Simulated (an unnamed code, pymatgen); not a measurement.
# What cell gives these lines?

A single-phase powder gives the lines below with Cu Kα1 X-rays, λ = 1.54056 Å. It contains As and Mg. Its calculated density is 3.05 g/cm³.

Calculated pattern (pymatgen): kinematic powder X-ray diffraction, neutral independent atoms without anomalous dispersion, Lorentz-polarisation factor of an unpolarised beam without monochromator, no thermal factor. Listed are lines of intensity 2 or more between 10° and 65°.

```
2θ (°)      I
17.243   15.2
24.146   38.6
30.098   15.0
33.924   32.8
34.892   22.7
38.294    4.1
38.952  100.0
45.976    9.3
49.458   16.4
49.996   11.3
53.451    3.0
55.105    4.0
62.569   15.8
64.072   22.0
64.831    3.3
```

**Task.** Index the lines, give the cell and say what the absences tell of the space group.

A cell with hexagonal axes accounts for every line: 1/d² = 4(h² + hk + k²)/(3a²) + l²/c². Least squares over the listed lines gives 4/(3a²) = 0.037874 and 1/c² = 0.035860 Å⁻².

| 2θ (°) | 1/d² obs | hkl | 1/d² calc |
| --- | --- | --- | --- |
| 17.243 | 0.03787 | 100 | 0.03787 |
| 24.146 | 0.07373 | 101 | 0.07373 |
| 30.098 | 0.11362 | 110 | 0.11362 |
| 33.924 | 0.14345 | 002 | 0.14344 |
| 34.892 | 0.15149 | 200 | 0.15149 |
| 38.294 | 0.18131 | 102 | 0.18131 |
| 38.952 | 0.18735 | 201 | 0.18736 |
| 45.976 | 0.25706 | 112 | 0.25706 |
| 49.458 | 0.29494 | 202 | 0.29494 |
| 49.996 | 0.30098 | 211 | 0.30098 |
| 53.451 | 0.34086 | 300 | 0.34086 |
| 55.105 | 0.36061 | 103 | 0.36062 |
| 62.569 | 0.45448 | 220 | 0.45448 |
| 64.072 | 0.47424 | 203 | 0.47424 |
| 64.831 | 0.48431 | 302 | 0.48430 |

Cell: a = 5.9334 Å, c = 5.2807 Å; volume 161.0 Å³.

In the true structure no condition holds for general hkl: the lattice is primitive. Further conditions: hhl: l=2n (conditions on zones mark glide planes, those on rows screw axes). Absences alone leave P31c, P-31c, P6_3mc, P-62c and P6_3/mmc; intensities must choose among them.

The cell's mass is ρV/1.6605 = 296 u, which 2 × Mg3As (147.84 u each) matches.

The pattern was computed from this structure, Mg3As, P6_3/mmc (no. 194):

```csv
site,atom,x,y,z
2c,As,1/3,2/3,1/4
6h,Mg,0.8321,0.6643,1/4
```

The structure is made up (other elements in a known structure type) and was relaxed with DFT (r2SCAN) in that symmetry; it need not be stable.

What the underlying runs cost (Mg3As), all on 4 threads of Intel Xeon Platinum 8488C (Sapphire Rapids), shared host:

| program | run | level | atoms | k-mesh | cutoff | wall time |
| --- | --- | --- | --- | --- | --- | --- |
| pymatgen | X-ray powder pattern | – | – | – | – | 1.6 s |
| unnamed code | cell relaxation | r2SCAN | 8 | 5×5×5 | 500 eV | 18 s |

[Logs are printed without paths, hosts, clocks, repeated set-up lines and the standing remarks that a program may print on its own settings, such as how far it seeks lower states.]

[A formula made up here can match a known compound.]
